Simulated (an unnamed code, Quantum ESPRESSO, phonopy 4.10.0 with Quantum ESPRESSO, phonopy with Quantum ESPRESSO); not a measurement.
# TiSi3 (Pm-3m): what a setting does to phonons from forces, part 2 of 2

Wanted: convergence of finite-displacement phonons of TiSi3 (Pm-3m).

Quantum ESPRESSO 7.5; DFT LDA, scalar-relativistic, plane waves, PseudoDojo norm-conserving pseudopotentials (first level; the others are named where they enter).

So far, highest optical zone-centre mode (no LO-TO term) (cm⁻¹): step 5 (from forces to phonons, shift 0.02 Å) 302; step 7 (displacement 0.001 Å) 302.

The structure was built from a prototype and need not be the compound's stable phase.

## 8. The two compared: Quantum ESPRESSO LDA PseudoDojo 76 (own cell), shift 0.02 A and Quantum ESPRESSO LDA PseudoDojo 76, shift 0.001 A

Modes are matched by rank at each shared wavevector, so modes of unlike symmetry can be paired where their order differs.

Numbers from this step:

```
root-mean-square difference : 0.84 cm⁻¹
largest difference          : 1.45 cm⁻¹
```

Mode numbers are those of the first run; the acoustic modes at Γ are left out. Frequencies side by side, by row:

| q (reciprocal lattice) | mode | Quantum ESPRESSO LDA PseudoDojo 76 (own cell), shift 0.02 A (cm⁻¹) | Quantum ESPRESSO LDA PseudoDojo 76, shift 0.001 A (cm⁻¹) |
| --- | --- | --- | --- |
| 0 0 0 | 4 | 22.87 | 21.42 |
| 0 0 0 | 5 | 22.87 | 21.42 |
| 0 0 0 | 6 | 22.87 | 21.42 |
| 0 0 0 | 7 | 250 | 250 |
| 0 0 0 | 8 | 250 | 250 |
| 0 0 0 | 9 | 250 | 250 |
| 0 0 0 | 10 | 302.5 | 302.3 |
| 0 0 0 | 11 | 302.5 | 302.3 |
| 0 0 0 | 12 | 302.5 | 302.3 |

The largest difference on the solved modes is 1.45 cm⁻¹, 0.48 % of the first level's highest frequency.

## 9. Displaced cells, shift 0.005 Å

Contents of forces.py:

```python
import os
import numpy as np
from ase.io import read, write
from ase.calculators.espresso import Espresso, EspressoProfile
from glob import glob

def calculator(label):
    return Espresso(profile=EspressoProfile(command='mpirun -n 4 pw.x -nk 4', pseudo_dir=os.path.abspath('pseudo')), directory=label,
                    pseudopotentials={'Ti': 'Ti.upf', 'Si': 'Si.upf'}, kpts=(12, 12, 12),
                    input_data=dict(ecutwfc=76.0, ecutrho=304.0, occupations='smearing', smearing='fd', degauss=0.00735, conv_thr=1e-10,
                                    mixing_beta=0.7, electron_maxstep=200, tprnfor=True, tstress=False))

forces = []
for name in sorted(glob('POSCAR-*')):
    atoms = read(name, format='vasp')
    atoms.calc = calculator(name.replace('POSCAR', 'disp'))
    forces.append(atoms.get_forces())
    print(name, 'energy', round(atoms.get_potential_energy(), 6), 'eV  largest force', round(float(abs(forces[-1]).max()), 5), 'eV/A', flush=True)
np.save('forces.npy', np.array(forces))
```

Contents of POSCAR:

```
Ti Si
 1.0000000000000000
     3.7735443999999978    0.0000000000000000    0.0000000000000000
     0.0000000000000000    3.7735443999999978    0.0000000000000000
     0.0000000000000000    0.0000000000000000    3.7735443999999978
 Ti  Si 
   1   3
Direct
  0.0000000000000000  0.0000000000000000  0.0000000000000000
  0.0000000000000000  0.5000000000000000  0.5000000000000000
  0.5000000000000000  0.0000000000000000  0.5000000000000000
  0.5000000000000000  0.5000000000000000  0.0000000000000000
```

Contents of displace.py:

```python
import phonopy
from phonopy.interface.calculator import read_crystal_structure, write_supercells_with_displacements

cell, info = read_crystal_structure('POSCAR', interface_mode='vasp')
ph = phonopy.Phonopy(cell, supercell_matrix=[1, 1, 1], primitive_matrix='P')
ph.generate_displacements(distance=0.005)
write_supercells_with_displacements('vasp', ph.supercell, ph.supercells_with_displacements)
ph.save('phonopy_disp.yaml')
print(len(ph.supercells_with_displacements), 'displaced supercells of', len(ph.supercell), 'atoms')
```

Started as:

```
python displace.py
python forces.py
```

Output:

```text
POSCAR-001 energy -1963.461273 eV  largest force 0.02386 eV/A
POSCAR-002 energy -1963.461287 eV  largest force 0.02098 eV/A
```

The largest force components lie between 0.021 and 0.024 eV/Å.

## 10. Force constants by phonopy, shift 0.005 Å

Contents of phonons.py:

```python
import numpy as np
import phonopy

ph = phonopy.load('phonopy_disp.yaml', produce_fc=False, is_nac=False)
f = np.load('forces.npy')
ph.forces = f - f.mean(axis=1, keepdims=True)
ph.produce_force_constants()
ph.symmetrize_force_constants()
ph.run_qpoints([[0, 0, 0]])
print('THz', np.round(ph.qpoints.frequencies[0], 3))
ph.set_irreps([0, 0, 0], degeneracy_tolerance=0.05)
ph.show_irreps()
```

Started as:

```
python phonons.py
```

Output:

```text
THz [-0.     0.     0.     0.644  0.644  0.644  7.494  7.494  7.494  9.064
  9.064  9.064]

-------------------------------
  Irreducible representations
-------------------------------
q-point: [0. 0. 0.]
Point group: m-3m
Point group at q-point: m-3m

Original rotation matrices:

     1         2         3         4         5         6
 --------  --------  --------  --------  --------  --------
  1  0  0  -1  0  0   0 -1  0   0  1  0  -1  0  0   1  0  0
  0  1  0   0 -1  0   1  0  0  -1  0  0   0 -1  0   0  1  0
  0  0  1   0  0 -1   0  0  1   0  0 -1   0  0  1   0  0 -1

     7         8         9        10        11        12
 --------  --------  --------  --------  --------  --------
[...]
13        14        15        16        17        18
 --------  --------  --------  --------  --------  --------
[...]
37        38        39        40        41        42
[...]
43        44        45        46        47        48
[...]
Transformation matrix:

 1.000  0.000  0.000
 0.000  1.000  0.000
 0.000  0.000  1.000
[...]
C4^2       sgh       C2        sgd       C3        S6
[...]
C2        sgd       C3        S6        C4        S4
[...]
C3        S6        C2        sgd       C3        S6
[...]
C4        S4        C3        S6        C4        S4
[...]
C3        S6        C2        sgd       C3        S6
 --------  --------  --------  --------  --------  --------
[...]
C2        sgd       C3        S6        C4        S4
 --------  --------  --------  --------  --------  --------
[...]
0  0 -1   0  0  1   0  0 -1   0  0  1   0  0 -1   0  0  1
  0 -1  0   0  1  0  -1  0  0   1  0  0   0  1  0   0 -1  0

Character table:

  1 (  -0.000): T1u
    ( 3,   0.0) ( 3, 180.0) ( 1,   0.0) ( 1, 180.0) ( 1, 180.0) ( 1,   0.0)
    ( 1,   0.0) ( 1, 180.0) ( 1, 180.0) ( 1,   0.0) ( 1, 180.0) ( 1,   0.0)
    ( 1, 180.0) ( 1,   0.0) ( 1, 180.0) ( 1,   0.0) ( 0,   0.0) ( 0,   0.0)
[...]
4 (   0.644): T1u
[...]
7 (   7.494): T2u
[...]
10 (   9.064): T1u
[...]
( 0,   0.0) ( 0,   0.0) ( 1, 180.0) ( 1,   0.0) ( 0,   0.0) ( 0,   0.0)
    ( 1, 180.0) ( 1,   0.0) ( 0,   0.0) ( 0,   0.0) ( 1,   0.0) ( 1, 180.0)
```

The highest optical mode goes from 302.5 cm⁻¹ in the first run to 302.3 cm⁻¹ in the same cell.

## 11. Side by side: Quantum ESPRESSO LDA PseudoDojo 76 (own cell), shift 0.02 A and Quantum ESPRESSO LDA PseudoDojo 76, shift 0.005 A

Modes are paired by rank here, not by symmetry.

Numbers from this step:

* root-mean-square difference: 0.8 cm⁻¹
* largest difference: 1.37 cm⁻¹

Mode numbers are those of the first run; the acoustic modes at Γ are left out. Frequencies side by side, by row:

| q (reciprocal lattice) | mode | Quantum ESPRESSO LDA PseudoDojo 76 (own cell), shift 0.02 A (cm⁻¹) | Quantum ESPRESSO LDA PseudoDojo 76, shift 0.005 A (cm⁻¹) |
| --- | --- | --- | --- |
| 0 0 0 | 4 | 22.87 | 21.5 |
| 0 0 0 | 5 | 22.87 | 21.5 |
| 0 0 0 | 6 | 22.87 | 21.5 |
| 0 0 0 | 7 | 250 | 250 |
| 0 0 0 | 8 | 250 | 250 |
| 0 0 0 | 9 | 250 | 250 |
| 0 0 0 | 10 | 302.5 | 302.3 |
| 0 0 0 | 11 | 302.5 | 302.3 |
| 0 0 0 | 12 | 302.5 | 302.3 |

The largest difference on the solved modes is 1.37 cm⁻¹, 0.45 % of the first level's highest frequency.

## 12. Forces on displaced atoms, shift 0.05 Å

forces.py is that of step 9.

POSCAR is that of step 9.

displace.py: that of step 9 with these lines changed.

```diff
@@ -5,3 +5,3 @@
 ph = phonopy.Phonopy(cell, supercell_matrix=[1, 1, 1], primitive_matrix='P')
-ph.generate_displacements(distance=0.005)
+ph.generate_displacements(distance=0.05)
 write_supercells_with_displacements('vasp', ph.supercell, ph.supercells_with_displacements)
```

Started as:

```
python displace.py
python forces.py
```

Output:

```text
POSCAR-001 energy -1963.455339 eV  largest force 0.2409 eV/A
POSCAR-002 energy -1963.456809 eV  largest force 0.2108 eV/A
```

The largest force components lie between 0.21 and 0.24 eV/Å.

## 13. Force constants by phonopy, shift 0.05 Å

phonons.py is that of step 10.

Started as:

```
python phonons.py
```

Output:

```text
THz [-0.     0.     0.     0.879  0.879  0.879  7.506  7.506  7.506  9.09
  9.09   9.09 ]

-------------------------------
  Irreducible representations
-------------------------------
q-point: [0. 0. 0.]
Point group: m-3m
Point group at q-point: m-3m

Original rotation matrices:

     1         2         3         4         5         6
 --------  --------  --------  --------  --------  --------
  1  0  0  -1  0  0   0 -1  0   0  1  0  -1  0  0   1  0  0
  0  1  0   0 -1  0   1  0  0  -1  0  0   0 -1  0   0  1  0
  0  0  1   0  0 -1   0  0  1   0  0 -1   0  0  1   0  0 -1

     7         8         9        10        11        12
 --------  --------  --------  --------  --------  --------
[...]
13        14        15        16        17        18
 --------  --------  --------  --------  --------  --------
[...]
37        38        39        40        41        42
[...]
43        44        45        46        47        48
[...]
Transformation matrix:

 1.000  0.000  0.000
 0.000  1.000  0.000
 0.000  0.000  1.000

[...]
C4^2       sgh       C2        sgd       C3        S6
[...]
C2        sgd       C3        S6        C4        S4
[...]
C3        S6        C2        sgd       C3        S6
[...]
C4        S4        C3        S6        C4        S4
[...]
C3        S6        C2        sgd       C3        S6
 --------  --------  --------  --------  --------  --------
[...]
C2        sgd       C3        S6        C4        S4
 --------  --------  --------  --------  --------  --------
[...]
0  0 -1   0  0  1   0  0 -1   0  0  1   0  0 -1   0  0  1
  0 -1  0   0  1  0  -1  0  0   1  0  0   0  1  0   0 -1  0

Character table:

  1 (  -0.000): T1u
    ( 3,   0.0) ( 3, 180.0) ( 1,   0.0) ( 1, 180.0) ( 1, 180.0) ( 1,   0.0)
    ( 1,   0.0) ( 1, 180.0) ( 1, 180.0) ( 1,   0.0) ( 1, 180.0) ( 1,   0.0)
    ( 1, 180.0) ( 1,   0.0) ( 1, 180.0) ( 1,   0.0) ( 0,   0.0) ( 0,   0.0)
[...]
4 (   0.879): T1u
[...]
7 (   7.506): T2u
[...]
10 (   9.090): T1u
[...]
( 0,   0.0) ( 0,   0.0) ( 1, 180.0) ( 1,   0.0) ( 0,   0.0) ( 0,   0.0)
    ( 1, 180.0) ( 1,   0.0) ( 0,   0.0) ( 0,   0.0) ( 1,   0.0) ( 1, 180.0)
```

The highest optical mode goes from 302.5 cm⁻¹ in the first run to 303.2 cm⁻¹ in the same cell.

## 14. The two compared: Quantum ESPRESSO LDA PseudoDojo 76 (own cell), shift 0.02 A and Quantum ESPRESSO LDA PseudoDojo 76, shift 0.05 A

Worked out from the results:

| Quantity | Value |
| --- | --- |
| root-mean-square difference | 3.76 cm⁻¹ |
| largest difference | 6.46 cm⁻¹ |

Optical modes, paired by symmetry label. Frequencies side by side, by row:

| q (reciprocal lattice) | mode | Quantum ESPRESSO LDA PseudoDojo 76 (own cell), shift 0.02 A (cm⁻¹) | Quantum ESPRESSO LDA PseudoDojo 76, shift 0.05 A (cm⁻¹) |
| --- | --- | --- | --- |
| 0 0 0 | 4 | 22.87 | 29.33 |
| 0 0 0 | 5 | 22.87 | 29.33 |
| 0 0 0 | 6 | 22.87 | 29.33 |
| 0 0 0 | 7 | 250 | 250.4 |
| 0 0 0 | 8 | 250 | 250.4 |
| 0 0 0 | 9 | 250 | 250.4 |
| 0 0 0 | 10 | 302.5 | 303.2 |
| 0 0 0 | 11 | 302.5 | 303.2 |
| 0 0 0 | 12 | 302.5 | 303.2 |

The largest difference on the solved modes is 6.5 cm⁻¹, 2.1 % of the first level's highest frequency, on a mode that goes from 23 to 29 cm⁻¹.

## 15. Displaced cells, shift 0.1 Å

forces.py is that of step 12.

POSCAR is that of step 12.

displace.py: that of step 12 with these lines changed.

```diff
@@ -5,3 +5,3 @@
 ph = phonopy.Phonopy(cell, supercell_matrix=[1, 1, 1], primitive_matrix='P')
-ph.generate_displacements(distance=0.05)
+ph.generate_displacements(distance=0.1)
 write_supercells_with_displacements('vasp', ph.supercell, ph.supercells_with_displacements)
```

Started as:

```
python displace.py
python forces.py
```

Output:

```text
POSCAR-001 energy -1963.437012 eV  largest force 0.49555 eV/A
POSCAR-002 energy -1963.443008 eV  largest force 0.42738 eV/A
```

The largest force components lie between 0.43 and 0.50 eV/Å.

## 16. From forces to phonons, shift 0.1 Å

phonons.py is that of step 13.

Started as:

```
python phonons.py
```

Output:

```text
THz [-0.     0.     0.     1.373  1.373  1.373  7.544  7.544  7.544  9.17
  9.17   9.17 ]

-------------------------------
  Irreducible representations
-------------------------------
q-point: [0. 0. 0.]
Point group: m-3m
Point group at q-point: m-3m

Original rotation matrices:

     1         2         3         4         5         6
 --------  --------  --------  --------  --------  --------
  1  0  0  -1  0  0   0 -1  0   0  1  0  -1  0  0   1  0  0
  0  1  0   0 -1  0   1  0  0  -1  0  0   0 -1  0   0  1  0
  0  0  1   0  0 -1   0  0  1   0  0 -1   0  0  1   0  0 -1

     7         8         9        10        11        12
 --------  --------  --------  --------  --------  --------
[...]
13        14        15        16        17        18
 --------  --------  --------  --------  --------  --------
[...]
37        38        39        40        41        42
[...]
43        44        45        46        47        48
[...]
Transformation matrix:

 1.000  0.000  0.000
 0.000  1.000  0.000
 0.000  0.000  1.000

[...]
C4^2       sgh       C2        sgd       C3        S6
[...]
C2        sgd       C3        S6        C4        S4
[...]
C3        S6        C2        sgd       C3        S6
[...]
C4        S4        C3        S6        C4        S4
[...]
C3        S6        C2        sgd       C3        S6
 --------  --------  --------  --------  --------  --------
[...]
C2        sgd       C3        S6        C4        S4
 --------  --------  --------  --------  --------  --------
[...]
0  0 -1   0  0  1   0  0 -1   0  0  1   0  0 -1   0  0  1
  0 -1  0   0  1  0  -1  0  0   1  0  0   0  1  0   0 -1  0

Character table:

  1 (  -0.000): T1u
    ( 3,   0.0) ( 3, 180.0) ( 1,   0.0) ( 1, 180.0) ( 1, 180.0) ( 1,   0.0)
    ( 1,   0.0) ( 1, 180.0) ( 1, 180.0) ( 1,   0.0) ( 1, 180.0) ( 1,   0.0)
    ( 1, 180.0) ( 1,   0.0) ( 1, 180.0) ( 1,   0.0) ( 0,   0.0) ( 0,   0.0)
[...]
4 (   1.373): T1u
[...]
7 (   7.544): T2u
[...]
10 (   9.170): T1u
[...]
( 0,   0.0) ( 0,   0.0) ( 1, 180.0) ( 1,   0.0) ( 0,   0.0) ( 0,   0.0)
    ( 1, 180.0) ( 1,   0.0) ( 0,   0.0) ( 0,   0.0) ( 1,   0.0) ( 1, 180.0)
```

The highest optical mode goes from 302 cm⁻¹ in the first run to 306 cm⁻¹ in the same cell.

## 17. The two compared: Quantum ESPRESSO LDA PseudoDojo 76 (own cell), shift 0.02 A and Quantum ESPRESSO LDA PseudoDojo 76, shift 0.1 A

Numbers from this step:

```
root-mean-square difference : 13.42 cm⁻¹
largest difference          : 22.93 cm⁻¹
```

Optical modes, paired by symmetry label. Frequencies side by side, by row:

| q (reciprocal lattice) | mode | Quantum ESPRESSO LDA PseudoDojo 76 (own cell), shift 0.02 A (cm⁻¹) | Quantum ESPRESSO LDA PseudoDojo 76, shift 0.1 A (cm⁻¹) |
| --- | --- | --- | --- |
| 0 0 0 | 4 | 22.87 | 45.8 |
| 0 0 0 | 5 | 22.87 | 45.8 |
| 0 0 0 | 6 | 22.87 | 45.8 |
| 0 0 0 | 7 | 250 | 251.6 |
| 0 0 0 | 8 | 250 | 251.6 |
| 0 0 0 | 9 | 250 | 251.6 |
| 0 0 0 | 10 | 302.5 | 305.9 |
| 0 0 0 | 11 | 302.5 | 305.9 |
| 0 0 0 | 12 | 302.5 | 305.9 |

The largest difference on the solved modes is 22.9 cm⁻¹, 7.6 % of the first level's highest frequency, on a mode that goes from 23 to 46 cm⁻¹.

## 18. Displaced cells, shift 0.2 Å

forces.py is that of step 15.

POSCAR is that of step 15.

displace.py: that of step 15 with these lines changed.

```diff
@@ -5,3 +5,3 @@
 ph = phonopy.Phonopy(cell, supercell_matrix=[1, 1, 1], primitive_matrix='P')
-ph.generate_displacements(distance=0.1)
+ph.generate_displacements(distance=0.2)
 write_supercells_with_displacements('vasp', ph.supercell, ph.supercells_with_displacements)
```

Started as:

```
python displace.py
python forces.py
```

Output:

```text
POSCAR-001 energy -1963.358723 eV  largest force 1.0957 eV/A
POSCAR-002 energy -1963.384183 eV  largest force 0.90129 eV/A
```

The largest force components lie between 0.90 and 1.1 eV/Å.

## 19. From forces to phonons, shift 0.2 Å

phonons.py is that of step 16.

Started as:

```
python phonons.py
```

Output:

```text
THz [0.    0.    0.    2.55  2.55  2.55  7.697 7.697 7.697 9.477 9.477 9.477]

-------------------------------
  Irreducible representations
-------------------------------
q-point: [0. 0. 0.]
Point group: m-3m
Point group at q-point: m-3m

Original rotation matrices:

     1         2         3         4         5         6
 --------  --------  --------  --------  --------  --------
  1  0  0  -1  0  0   0 -1  0   0  1  0  -1  0  0   1  0  0
  0  1  0   0 -1  0   1  0  0  -1  0  0   0 -1  0   0  1  0
  0  0  1   0  0 -1   0  0  1   0  0 -1   0  0  1   0  0 -1

     7         8         9        10        11        12
 --------  --------  --------  --------  --------  --------
[...]
13        14        15        16        17        18
 --------  --------  --------  --------  --------  --------
[...]
37        38        39        40        41        42
[...]
43        44        45        46        47        48
[...]
Transformation matrix:

 1.000  0.000  0.000
 0.000  1.000  0.000
 0.000  0.000  1.000

[...]
C4^2       sgh       C2        sgd       C3        S6
[...]
C2        sgd       C3        S6        C4        S4
[...]
C3        S6        C2        sgd       C3        S6
[...]
C4        S4        C3        S6        C4        S4
[...]
C3        S6        C2        sgd       C3        S6
 --------  --------  --------  --------  --------  --------
[...]
C2        sgd       C3        S6        C4        S4
 --------  --------  --------  --------  --------  --------
[...]
0  0 -1   0  0  1   0  0 -1   0  0  1   0  0 -1   0  0  1
  0 -1  0   0  1  0  -1  0  0   1  0  0   0  1  0   0 -1  0

Character table:

  1 (  -0.000): T1u
    ( 3,   0.0) ( 3, 180.0) ( 1,   0.0) ( 1, 180.0) ( 1, 180.0) ( 1,   0.0)
    ( 1,   0.0) ( 1, 180.0) ( 1, 180.0) ( 1,   0.0) ( 1, 180.0) ( 1,   0.0)
    ( 1, 180.0) ( 1,   0.0) ( 1, 180.0) ( 1,   0.0) ( 0,   0.0) ( 0,   0.0)
[...]
4 (   2.550): T1u
[...]
7 (   7.697): T2u
[...]
10 (   9.477): T1u
[...]
( 0,   0.0) ( 0,   0.0) ( 1, 180.0) ( 1,   0.0) ( 0,   0.0) ( 0,   0.0)
    ( 1, 180.0) ( 1,   0.0) ( 0,   0.0) ( 0,   0.0) ( 1,   0.0) ( 1, 180.0)
```

The highest optical mode goes from 302 cm⁻¹ in the first run to 316 cm⁻¹ in the same cell.

## 20. The two compared: Quantum ESPRESSO LDA PseudoDojo 76 (own cell), shift 0.02 A and Quantum ESPRESSO LDA PseudoDojo 76, shift 0.2 A

Worked out from the results:

- root-mean-square difference: 36.95 cm⁻¹
- largest difference: 62.17 cm⁻¹

Optical modes, paired by symmetry label. Frequencies side by side, by row:

| q (reciprocal lattice) | mode | Quantum ESPRESSO LDA PseudoDojo 76 (own cell), shift 0.02 A (cm⁻¹) | Quantum ESPRESSO LDA PseudoDojo 76, shift 0.2 A (cm⁻¹) |
| --- | --- | --- | --- |
| 0 0 0 | 4 | 22.87 | 85.04 |
| 0 0 0 | 5 | 22.87 | 85.04 |
| 0 0 0 | 6 | 22.87 | 85.04 |
| 0 0 0 | 7 | 250 | 256.7 |
| 0 0 0 | 8 | 250 | 256.7 |
| 0 0 0 | 9 | 250 | 256.7 |
| 0 0 0 | 10 | 302.5 | 316.1 |
| 0 0 0 | 11 | 302.5 | 316.1 |
| 0 0 0 | 12 | 302.5 | 316.1 |

The largest difference on the solved modes is 62.2 cm⁻¹, 21 % of the first level's highest frequency, on a mode that goes from 23 to 85 cm⁻¹.

## 21. All levels side by side

Results are set side by side.

Optical modes at the zone centre, no LO-TO term. Levels:

| level | volume (Å³/atom) | highest (cm⁻¹) | median (cm⁻¹) | lowest optical (cm⁻¹) | imaginary modes |
| --- | --- | --- | --- | --- | --- |
| Quantum ESPRESSO LDA PseudoDojo 76 (own cell), shift 0.02 A | 13.43 | 302.5 | 250 | 22.9 | 0 |
| Quantum ESPRESSO LDA PseudoDojo 76, shift 0.001 A | 13.43 | 302.3 | 250 | 21.4 | 0 |
| Quantum ESPRESSO LDA PseudoDojo 76, shift 0.005 A | 13.43 | 302.3 | 250 | 21.5 | 0 |
| Quantum ESPRESSO LDA PseudoDojo 76, shift 0.05 A | 13.43 | 303.2 | 250.4 | 29.3 | 0 |
| Quantum ESPRESSO LDA PseudoDojo 76, shift 0.1 A | 13.43 | 305.9 | 251.6 | 45.8 | 0 |
| Quantum ESPRESSO LDA PseudoDojo 76, shift 0.2 A | 13.43 | 316.1 | 256.7 | 85 | 0 |

The highest mode spans 302.3 to 316.1 cm⁻¹ over the rows.

## 22. Summary of results

| Item | Value |
| --- | --- |
| space group after relaxation | Pm-3m |
| highest and lowest optical mode, Quantum ESPRESSO LDA PseudoDojo 76 (own cell), shift 0.02 A | 302 and 23 cm⁻¹ |
| highest and lowest optical mode, Quantum ESPRESSO LDA PseudoDojo 76, shift 0.001 A | 302 and 21 cm⁻¹ |
| highest and lowest optical mode, Quantum ESPRESSO LDA PseudoDojo 76, shift 0.005 A | 302 and 22 cm⁻¹ |
| highest and lowest optical mode, Quantum ESPRESSO LDA PseudoDojo 76, shift 0.05 A | 303 and 29 cm⁻¹ |
| highest and lowest optical mode, Quantum ESPRESSO LDA PseudoDojo 76, shift 0.1 A | 306 and 46 cm⁻¹ |
| highest and lowest optical mode, Quantum ESPRESSO LDA PseudoDojo 76, shift 0.2 A | 316 and 85 cm⁻¹ |
| highest optical zone-centre mode (no LO-TO term) (first level) | 302.5 cm⁻¹ |

In words: Of the settings tried, shift 0.001 Å and shift 0.005 Å hold all modes within 3 cm⁻¹ of the first run, whose highest mode lies at 302 cm⁻¹. With Quantum ESPRESSO LDA the optical modes of TiSi3 at the zone centre run from 23 to 302 cm⁻¹, so it is stable at Γ. The rows at large shifts hold anharmonic terms. No row of the table has an imaginary mode at the zone centre; other wavevectors were not solved. Against the first run, shift 0.005 Å comes nearest (1.4 cm⁻¹ at most) and shift 0.2 Å is farthest (62.2 cm⁻¹). The first run is the reference of this series, not a converged limit; all members share its relaxed cell. Only the limit of small shifts gives harmonic frequencies; anharmonic terms grow as the square of the shift, soonest in soft modes. Linewidths and thermal expansion are left out. In a metal the frequencies hang on the k mesh and the smearing, most of all near Kohn anomalies. The unnamed code's run uses PAW files made for PBE under another functional. The structure is a hypothetical one, built on a prototype.

[Host names and launcher messages were left out of these logs when they were recorded.]

[Logs are printed without paths, hosts, clocks, repeated set-up lines and the standing remarks that a program may print on its own settings, such as how far it seeks lower states.]

[Hosts, paths, dates, database ids (printed as entryN), source tags and the programs' standing remarks are cut or masked in the printed files.]
